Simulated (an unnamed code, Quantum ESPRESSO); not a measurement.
# Evanescent states of SrHfO3, cubic perovskite type, lattice constant set to 4.077 Å, part 4 of 4

Wanted: the complex band structure of SrHfO3, cubic perovskite type, lattice constant set to 4.077 Å, as for a tunnel barrier.

Quantum ESPRESSO 7.5; plane-wave DFT, LDA, JTH PAW pseudopotentials; cross-check by the unnamed code with PAW datasets.

So far. Step 2 (Self-consistent run): The run needed 11 iterations to bring the estimated error under 1e-09 Ry.

The structure was built from a prototype and need not be the compound's stable phase.

### 6. The same in the unnamed code

As a check, the same structure is run in the unnamed code.

Level of this step: plane-wave DFT, LDA, unnamed-code PAW (unnamed code).

Contents of input.yaml:

```yaml
crystal:
  lattice:
    - [4.077, 0.0, 0.0]
    - [0.0, 4.077, 0.0]
    - [0.0, 0.0, 4.077]
  atoms:
    - { symbol: Sr, position: [0.0, 0.0, 0.0] }
    - { symbol: O, position: [0.5, 0.5, 0.0] }
    - { symbol: Hf, position: [0.5, 0.5, 0.5] }
    - { symbol: O, position: [0.5, 0.0, 0.5] }
    - { symbol: O, position: [0.0, 0.5, 0.5] }
kpoints:
  mp_grid: { grid: [6, 6, 6] }
hamiltonian:
  xc: lda
scf:
  occupations: { method: fixed }
  convergence: { dr2_threshold: 1.0e-09 }
output:
  transmission:
    leads: [[0, 0]]
    kpoints: [[0, 0], [0.5, 0], [0.5, 0.5], [0.25, 0]]
    e_range: [-2.04, 4.93]
    de: 0.17
```

Launch:

```
$ dft run input.yaml --threads 2 --pin off --max-ram 4096MiB --backend cpu --events-out ev --progress --plain --runs-dir out
```

Numbers of over 12 decimals in the logs are rounded to 6 here.

Log:

```text
Engine: dft, x86_64-unknown-linux-gnu
Pseudopotentials: kind: paw
Pseudopotential: Sr, paw, valence charge 10, recommended cutoff 420 eV (normal), Sr.paw
Pseudopotential: O, paw, valence charge 6, recommended cutoff 420 eV (normal), O.paw
Pseudopotential: Hf, paw, valence charge 26, recommended cutoff 420 eV (normal), Hf.paw
Functional definition: SPW92
  exchange = slater_x
  correlation = pw_c
Crystal: 5 atoms, lattice volume = 67.768 Å³
Basis set: ecut = 420 eV, 1357 PW (Γ)
Bands: 33, of which v1, the nominal top of the filled ones, is band 27 counted from 1 (26 counted from 0)
Symmetry: 48 space group operations
Space group: Pm-3m (ITA 221), of the structure as read, at distance tolerance 4.1e-5 Å
k-points: 20 of 216
Non-local potential: Sr, projectors of the file, l = 0: 3, l = 1: 2, l = 2: 2
Non-local potential: O, projectors of the file, l = 0: 2, l = 1: 2, l = 2: 1
Non-local potential: Hf, projectors of the file, l = 0: 3, l = 1: 2, l = 2: 2, l = 3: 3
PAW form: soft (Blöchl's): semilocal exchange-correlation on the pseudo side does not see the compensation charge
PAW frozen core: Sr, regenerated for the run's functional, and the local potential with it (the file was generated under x = pbe(κ = 0.804, μ = 0.219515), c = pbe(β = 0.066725))
PAW frozen core: O, regenerated for the run's functional, and the local potential with it (the file was generated under x = pbe(κ = 0.804, μ = 0.219515), c = pbe(β = 0.066725))
PAW frozen core: Hf, regenerated for the run's functional, and the local potential with it (the file was generated under x = pbe(κ = 0.804, μ = 0.219515), c = pbe(β = 0.066725))
PAW one-centre angular grid: Sr, 110 points (default); XC on 64 Gauss nodes
PAW one-centre angular grid: O, 110 points (default); XC on 64 Gauss nodes
PAW one-centre angular grid: Hf, 590 points (default); XC on 64 Gauss nodes
Initial density: superposition of atomic densities (neutral atoms: chi_scale 0, normalization atom), corrected by the library's trained network
Initial wavefunctions: pseudopotential atomic-orbital guess
Functional: x = slater, c = lda
SCF iter   1: F=—  HF=-20596.569944 eV  |F-HF|=—  |Δ(HF+E_count)|=         —  Δρ=1.85e-2  dr2=2.14e-1  ethr=1.77e-3  ⟨swp⟩=5.2  Hψ=2432  notcnv=0  defer=53
preconditioner: auto → Resta (q_TF=auto, 2.627 Å⁻¹)  ε∞=4.5  [insulator: Δε(μ)=3.368 eV  Ē_g=16.969 eV  n_scr=18 (ndim 8)  ℏωp=31.9 eV  f_vac=0.015  ε∞_Penn≈4.5]
SCF iter   2: F=—  HF=-20596.519635 eV  |F-HF|=—  |Δ(HF+E_count)|=   5.03e-2  Δρ=5.20e-3  dr2=5.97e-3  ethr=3.96e-4  ⟨swp⟩=2.1  Hψ=1159  notcnv=0  defer=72
SCF iter   3: F=—  HF=-20596.517927 eV  |F-HF|=—  |Δ(HF+E_count)|=   1.71e-3  Δρ=2.28e-3  dr2=1.83e-3  ethr=1.11e-5  ⟨swp⟩=2.1  Hψ=1105  notcnv=0  defer=75
SCF iter   4: F=—  HF=-20596.517615 eV  |F-HF|=—  |Δ(HF+E_count)|=   3.12e-4  Δρ=9.04e-4  dr2=3.54e-4  ethr=3.40e-6  ⟨swp⟩=2.0  Hψ=1041  notcnv=0  defer=71
SCF iter   5: F=—  HF=-20596.517396 eV  |F-HF|=—  |Δ(HF+E_count)|=   2.19e-4  Δρ=1.86e-4  dr2=1.74e-5  ethr=6.55e-7  ⟨swp⟩=2.2  Hψ=1077  notcnv=0  defer=50
SCF iter   6: F=—  HF=-20596.517403 eV  |F-HF|=—  |Δ(HF+E_count)|=   7.44e-6  Δρ=4.49e-5  dr2=1.40e-6  ethr=3.21e-8  ⟨swp⟩=2.1  Hψ=1136  notcnv=0  defer=41
SCF iter   7: F=—  HF=-20596.517392 eV  |F-HF|=—  |Δ(HF+E_count)|=   1.17e-5  Δρ=1.12e-5  dr2=1.22e-7  ethr=2.59e-9  ⟨swp⟩=2.0  Hψ=937  notcnv=0  defer=39
SCF iter   8: F=—  HF=-20596.517392 eV  |F-HF|=—  |Δ(HF+E_count)|=   2.91e-8  Δρ=2.28e-6  dr2=6.32e-9  ethr=2.27e-10  ⟨swp⟩=2.0  Hψ=967  notcnv=0  defer=39
SCF iter   9: F=-20596.517392 eV  HF=-20596.517392 eV  |F-HF|=5.20e-10  |Δ(HF+E_count)|=   3.12e-9  Δρ=7.25e-7  dr2=5.00e-10  ethr=1.85e-12  ⟨swp⟩=10.8  Hψ=2834  notcnv=0
SCF 1 converged in 9 iterations: F = -20596.517392 eV  dr2 = 5.00e-10
  greatest PAW one-centre occupation: 0.998 electrons in one spin orbital (limit 2), on the Hf atom at site 2 (counted from 0), in its partial waves of l = 3
transmission: 7 of 28 steps passed
transmission: 14 of 28 steps passed
transmission: 21 of 28 steps passed
transmission: 28 of 28 steps passed
SCF converged after 9 iterations
Free energy (F): -20596.517392 eV
Harris-Foulkes:  -20596.517392 eV  (|F-HF|=5.20e-10)
Internal energy: -20596.517392 eV  (E = F + TS)
E sigma→0 (E₀):  -20596.517392 eV
Fermi energy:    10.981372 eV
--- Per-component energies (eV) ---
  E_band       = -113.669095
  E_kinetic    = 1194.119950
  E_local      = -8194.466840  (includes V_loc(G=0)·N_el)
  E_nonlocal   = -874.507459
  E_hartree    = 3607.206644
  E_xc         = -688.892080
  E_vxc        = -711.011409  (∫ρ·V_xc dr)
  E_paw        = -9726.170423  (= ΣΔE_a)
  E_vpaw       = 1257.774833  (= ΣTr[D̂ρ^β])
  E_aug_tail   = 0.007588  (compensation charges beyond the density's cutoff)
  E_ewald      = -5916.856915
  E_core_change = 3.042142  (= ΣΔE_core)
  E_smearing   = -0.000000  (= −TS)
  E_closure    = 0.000000  (closes the sum)
  Σ components = -20596.517392   (vs F -20596.517392, Δ=0.00e0)
--- Band table (eV; the first three rows and the last of 20) ---
  k-point 0: bands = [... 23 lower, 9.9723, 10.8413, 10.8413, 10.8413, 14.6691, 14.6691, 14.6691, 15.6580, ... 2 higher]
  k-point 1: bands = [... 23 lower, 9.7724, 9.9918, 10.7579, 10.7579, 14.7914, 15.3545, 15.3545, 16.2080, ... 2 higher]
  k-point 2: bands = [... 23 lower, 9.1832, 9.4218, 10.6684, 10.6684, 15.0819, 16.7655, 16.7655, 17.0434, ... 2 higher]
  k-point 19: bands = [... 23 lower, 7.3797, 10.9814, 10.9814, 10.9814, 17.2462, 17.2462, 17.2462, 19.3647, ... 2 higher]
--- Transmission ---
  basis      : 145 plane waves across, 7 finite elements along
  points     : 4, as listed
  energies   : 42 from -2.040000 to 4.930000 eV about the Fermi level, 0.170000 eV apart; the leads are filled to 1.843866 eV, and channels, transmission and decay are at 1.870000 eV
  crystal 0  : Sr1O3Hf1, at the sites [0, 0], period 4.0770 Å: whole cells are its period
    offset         : up to 0.0000 Å between an atom of the period and one for which it stands
    channels       : 0.000000e0 a spin
    conductance    : none, the energies end too early or step too widely for 300 K: set another output.transmission.e_range or a lower de, or, where they end at an eighth of basis.ecutwfc, a higher one
    slowest decay  : 0.2771 /Å at (0.0000, 0.0000)
```

Wall time 13 s (2 threads of AMD EPYC 9R45, shared host); peak memory 0.51 GiB.

Read from the output:

```
free energy                                      : -20596.5174 eV
gap by band count                                : 3.688 eV
symmetry operations                              : 48
slowest decay at the grid energy nearest mid-gap : 0.2771 Å⁻¹
peak of the smallest κ at the zone centre        : 0.2906 Å⁻¹
energy of the peak at the zone centre            : 2.38 eV
peak of the smallest κ at (1/2, 0)               : 0.3306 Å⁻¹
peak of the smallest κ at (1/4, 0)               : 0.3168 Å⁻¹
valence top, on the run's zero                   : 10.98 eV
```

K across = (0, 0) in the cell's reciprocal vectors; values within 0.0025 1/Å of each other count once, columns are sorted by size at each energy, a dash where no further value was kept. Im kz of the slowest decaying states against energy, zero at the highest filled level of the SCF mesh:

```csv
energy (eV),decay 1 (Å⁻¹),decay 2 (Å⁻¹),decay 3 (Å⁻¹)
-2.04,0.342,0.936,1.39
-1.87,0.152,0.241,0.351
-1.70,0.227,0.491,0.916
-1.53,0.280,0.586,0.906
-1.36,0.321,0.669,0.896
-1.02,0.381,0.875,0.926
-0.85,0.175,0.203,0.404
-0.68,0.248,0.278,0.422
-0.51,0.309,0.328,0.438
-0.34,0.364,0.382,0.452
-0.17,0.392,0.463,0.475
0.00,0.0909,0.219,0.414
0.17,0.132,0.273,0.432
0.34,0.161,0.300,0.446
0.68,0.202,0.326,0.466
0.85,0.218,0.333,0.472
1.02,0.232,0.337,0.477
1.19,0.244,0.338,0.480
1.36,0.254,0.337,0.482
1.53,0.263,0.334,0.482
1.70,0.271,0.329,0.481
1.87,0.277,0.323,0.479
2.04,0.283,0.315,0.475
2.21,0.287,0.305,0.470
2.55,0.278,0.293,0.457
2.72,0.261,0.294,0.448
2.89,0.242,0.294,0.439
3.06,0.218,0.292,0.427
3.23,0.189,0.288,0.414
3.40,0.152,0.282,0.371
3.57,0.0990,0.242,0.273
3.74,0.260,0.365,0.39
3.91,0.243,0.344,0.375
4.25,0.192,0.291,0.324
4.42,0.152,0.193,0.257
4.59,0.0906,0.215,0.238
4.76,0.158,0.173,0.313
4.93,0.0437,0.0471,0.342
```

K across = (0, 0) in the cell's reciprocal vectors. The Re kz of states that move upwards by energy, zero at the highest filled level of the SCF mesh:

```csv
energy (eV),channel 1 (Å⁻¹),channel 2 (Å⁻¹),channel 3 (Å⁻¹),channel 4 (Å⁻¹),channel 5 (Å⁻¹),channel 6 (Å⁻¹)
-2.04,-0.715,-0.715,-0.544,-0.200,-0.200,-0.0766
-1.70,-0.687,-0.458,-0.458,-0.417,-,-
-1.36,-0.362,-0.333,-0.289,-0.289,-,-
-1.02,-0.263,-0.0524,-0.0450,-0.0450,-,-
-0.68,-0.194,-,-,-,-,-
-0.34,-0.678,-0.678,-0.112,-,-,-
0.00,-,-,-,-,-,-
0.34,-,-,-,-,-,-
0.68,-,-,-,-,-,-
1.02,-,-,-,-,-,-
1.36,-,-,-,-,-,-
1.87,-,-,-,-,-,-
2.21,-,-,-,-,-,-
2.55,-,-,-,-,-,-
2.89,-,-,-,-,-,-
3.23,-,-,-,-,-,-
3.57,-,-,-,-,-,-
3.91,0.141,0.141,0.354,-,-,-
4.25,0.230,0.230,0.672,-,-,-
4.59,0.300,0.300,-,-,-,-
4.93,0.163,0.363,0.363,-,-,-
```

K across = (1/2, 0) in the cell's reciprocal vectors; values within 0.0025 1/Å of each other count once, columns are sorted by size at each energy, a dash where no further value was kept. Table of Im kz of the slowest decaying states by energy, zero at the highest filled level of the SCF mesh:

```csv
energy (eV),decay 1 (Å⁻¹),decay 2 (Å⁻¹),decay 3 (Å⁻¹)
-2.04,0.0895,0.0960,0.219
-1.87,0.0935,0.301,0.355
-1.70,0.295,0.423,1.03
-1.53,0.246,0.474,0.554
-1.36,0.174,0.370,0.512
-1.02,0.390,0.569,0.626
-0.85,0.272,0.448,0.590
-0.68,0.495,0.608,0.739
-0.51,0.534,0.624,0.779
-0.34,0.0181,0.0342,0.568
-0.17,0.107,0.205,0.597
0.00,0.146,0.167,0.265
0.17,0.175,0.302,0.315
0.34,0.198,0.327,0.463
0.68,0.233,0.358,0.570
0.85,0.247,0.367,0.580
1.02,0.259,0.373,0.588
1.19,0.271,0.376,0.594
1.36,0.280,0.378,0.599
1.53,0.289,0.378,0.601
1.70,0.297,0.376,0.603
1.87,0.304,0.372,0.603
2.04,0.311,0.367,0.603
2.21,0.317,0.361,0.601
2.55,0.327,0.343,0.595
2.72,0.331,0.591,0.677
2.89,0.319,0.334,0.586
3.06,0.304,0.337,0.580
3.23,0.287,0.340,0.574
3.40,0.267,0.342,0.566
3.57,0.244,0.344,0.557
3.74,0.216,0.345,0.548
3.91,0.182,0.346,0.538
4.25,0.0543,0.347,0.514
4.42,0.347,0.500,0.607
4.59,0.346,0.485,0.596
4.76,0.345,0.469,0.586
4.93,0.344,0.450,0.556
```

K across = (1/2, 1/2) in the cell's reciprocal vectors; values within 0.0025 1/Å of each other count once, columns are sorted by size at each energy, a dash where no further value was kept. The Im kz of the slowest decaying states by energy, zero at the highest filled level of the SCF mesh:

```csv
energy (eV),decay 1 (Å⁻¹),decay 2 (Å⁻¹),decay 3 (Å⁻¹)
-2.04,0.167,0.542,1.04
-1.70,0.139,0.576,1.05
-1.36,0.604,1.05,1.13
-1.02,0.627,1.03,1.05
-0.68,0.0789,0.646,0.908
-0.34,0.157,0.662,0.699
0.00,0.0182,0.0646,0.203
0.34,0.236,0.267,0.686
0.68,0.263,0.365,0.694
1.02,0.284,0.431,0.700
1.36,0.301,0.480,0.704
1.53,0.309,0.499,0.706
1.87,0.322,0.529,0.707
2.21,0.333,0.549,0.707
2.55,0.342,0.561,0.704
2.89,0.348,0.566,0.700
3.23,0.354,0.564,0.694
3.57,0.357,0.555,0.686
3.91,0.360,0.540,0.676
4.25,0.360,0.518,0.665
4.59,0.360,0.490,0.651
4.93,0.357,0.453,0.624
```

K across = (1/4, 0) in the cell's reciprocal vectors; values within 0.0025 1/Å of each other count once, columns are sorted by size at each energy, a dash where no further value was kept. The Im kz of the slowest decaying states by energy, zero at the highest filled level of the SCF mesh:

```csv
energy (eV),decay 1 (Å⁻¹),decay 2 (Å⁻¹),decay 3 (Å⁻¹)
-2.04,0.0797,0.232,0.547
-1.87,0.141,0.401,0.445
-1.53,0.0804,0.0922,0.369
-1.36,0.161,0.177,0.245
-1.02,0.403,0.418,0.564
-0.85,0.0398,0.467,0.476
-0.68,0.267,0.425,0.516
-0.34,0.344,0.572,0.597
-0.17,0.0847,0.172,0.392
0.00,0.133,0.248,0.423
0.17,0.164,0.289,0.444
0.34,0.189,0.314,0.460
0.68,0.226,0.343,0.481
0.85,0.241,0.351,0.488
1.02,0.253,0.356,0.493
1.36,0.275,0.358,0.497
1.53,0.284,0.357,0.498
1.87,0.299,0.348,0.495
2.04,0.306,0.341,0.491
2.21,0.312,0.333,0.487
2.55,0.310,0.321,0.475
2.72,0.296,0.325,0.467
3.06,0.260,0.332,0.447
3.23,0.238,0.334,0.436
3.57,0.178,0.337,0.408
3.74,0.134,0.338,0.391
3.91,0.0567,0.338,0.372
4.25,0.326,0.337,0.486
4.42,0.297,0.335,0.456
4.76,0.218,0.327,0.391
4.93,0.151,0.284,0.320
```

### 7. Worked from the printed numbers

T falls as exp(−2κd). With κ = 0.280 1/Å, 10 Å of barrier pass exp(−2 × 0.280 × 10) = 0.0037 of that channel, interfaces aside.

### 8. Results

```
gap on the SCF mesh                                                  : 3.65 eV
smallest κ at mid-gap among the four k points, at the zone centre    : 0.280 Å⁻¹
peak of the smallest κ in the stop band at the zone centre           : 0.291 Å⁻¹
peak of the smallest κ in the stop band at (1/2, 0)                  : 0.330 Å⁻¹
peak of the smallest κ in the stop band at (1/4, 0)                  : 0.321 Å⁻¹
energy of the peak at the zone centre, over the highest filled level : 2.21 eV
peak at the zone centre by unnamed                                   : 0.291 Å⁻¹
```

With a gap of 3.65 eV on the mesh, the smallest κ at mid-gap among the four k points, at the zone centre is 0.280 Å⁻¹ (LDA, JTH PAW). For a barrier with the Fermi level at mid-gap the slowest state found, at the zone centre, loses a factor of ten in probability every 4.1 Å or so. Stop bands away from the zone centre are mostly wider than the gap, so their peaks can lie above the conduction bottom. At the zone centre pwcond's peak is 0.291 and the unnamed code's 0.291 1/Å, 0 % apart. A semilocal gap is too small, often by a third to a half and by more in narrow-gap crystals, so real barriers decay faster. Spin-orbit coupling is left out; depending on the atoms that carry the levels of interest, it can split and shift them by tenths of an eV to an eV or more.

[Logs are printed without paths, hosts, clocks, repeated set-up lines and the standing remarks that a program may print on its own settings, such as how far it seeks lower states.]

[Hosts, paths, dates, database ids (printed as entryN), source tags and the programs' standing remarks are cut or masked in the printed files.]

[Maps of the electrostatic potential energy from the unnamed code leave out the sawtooth potential of an applied field or a dipole correction, so their vacuum need not be flat; planar profiles and work functions include it.]
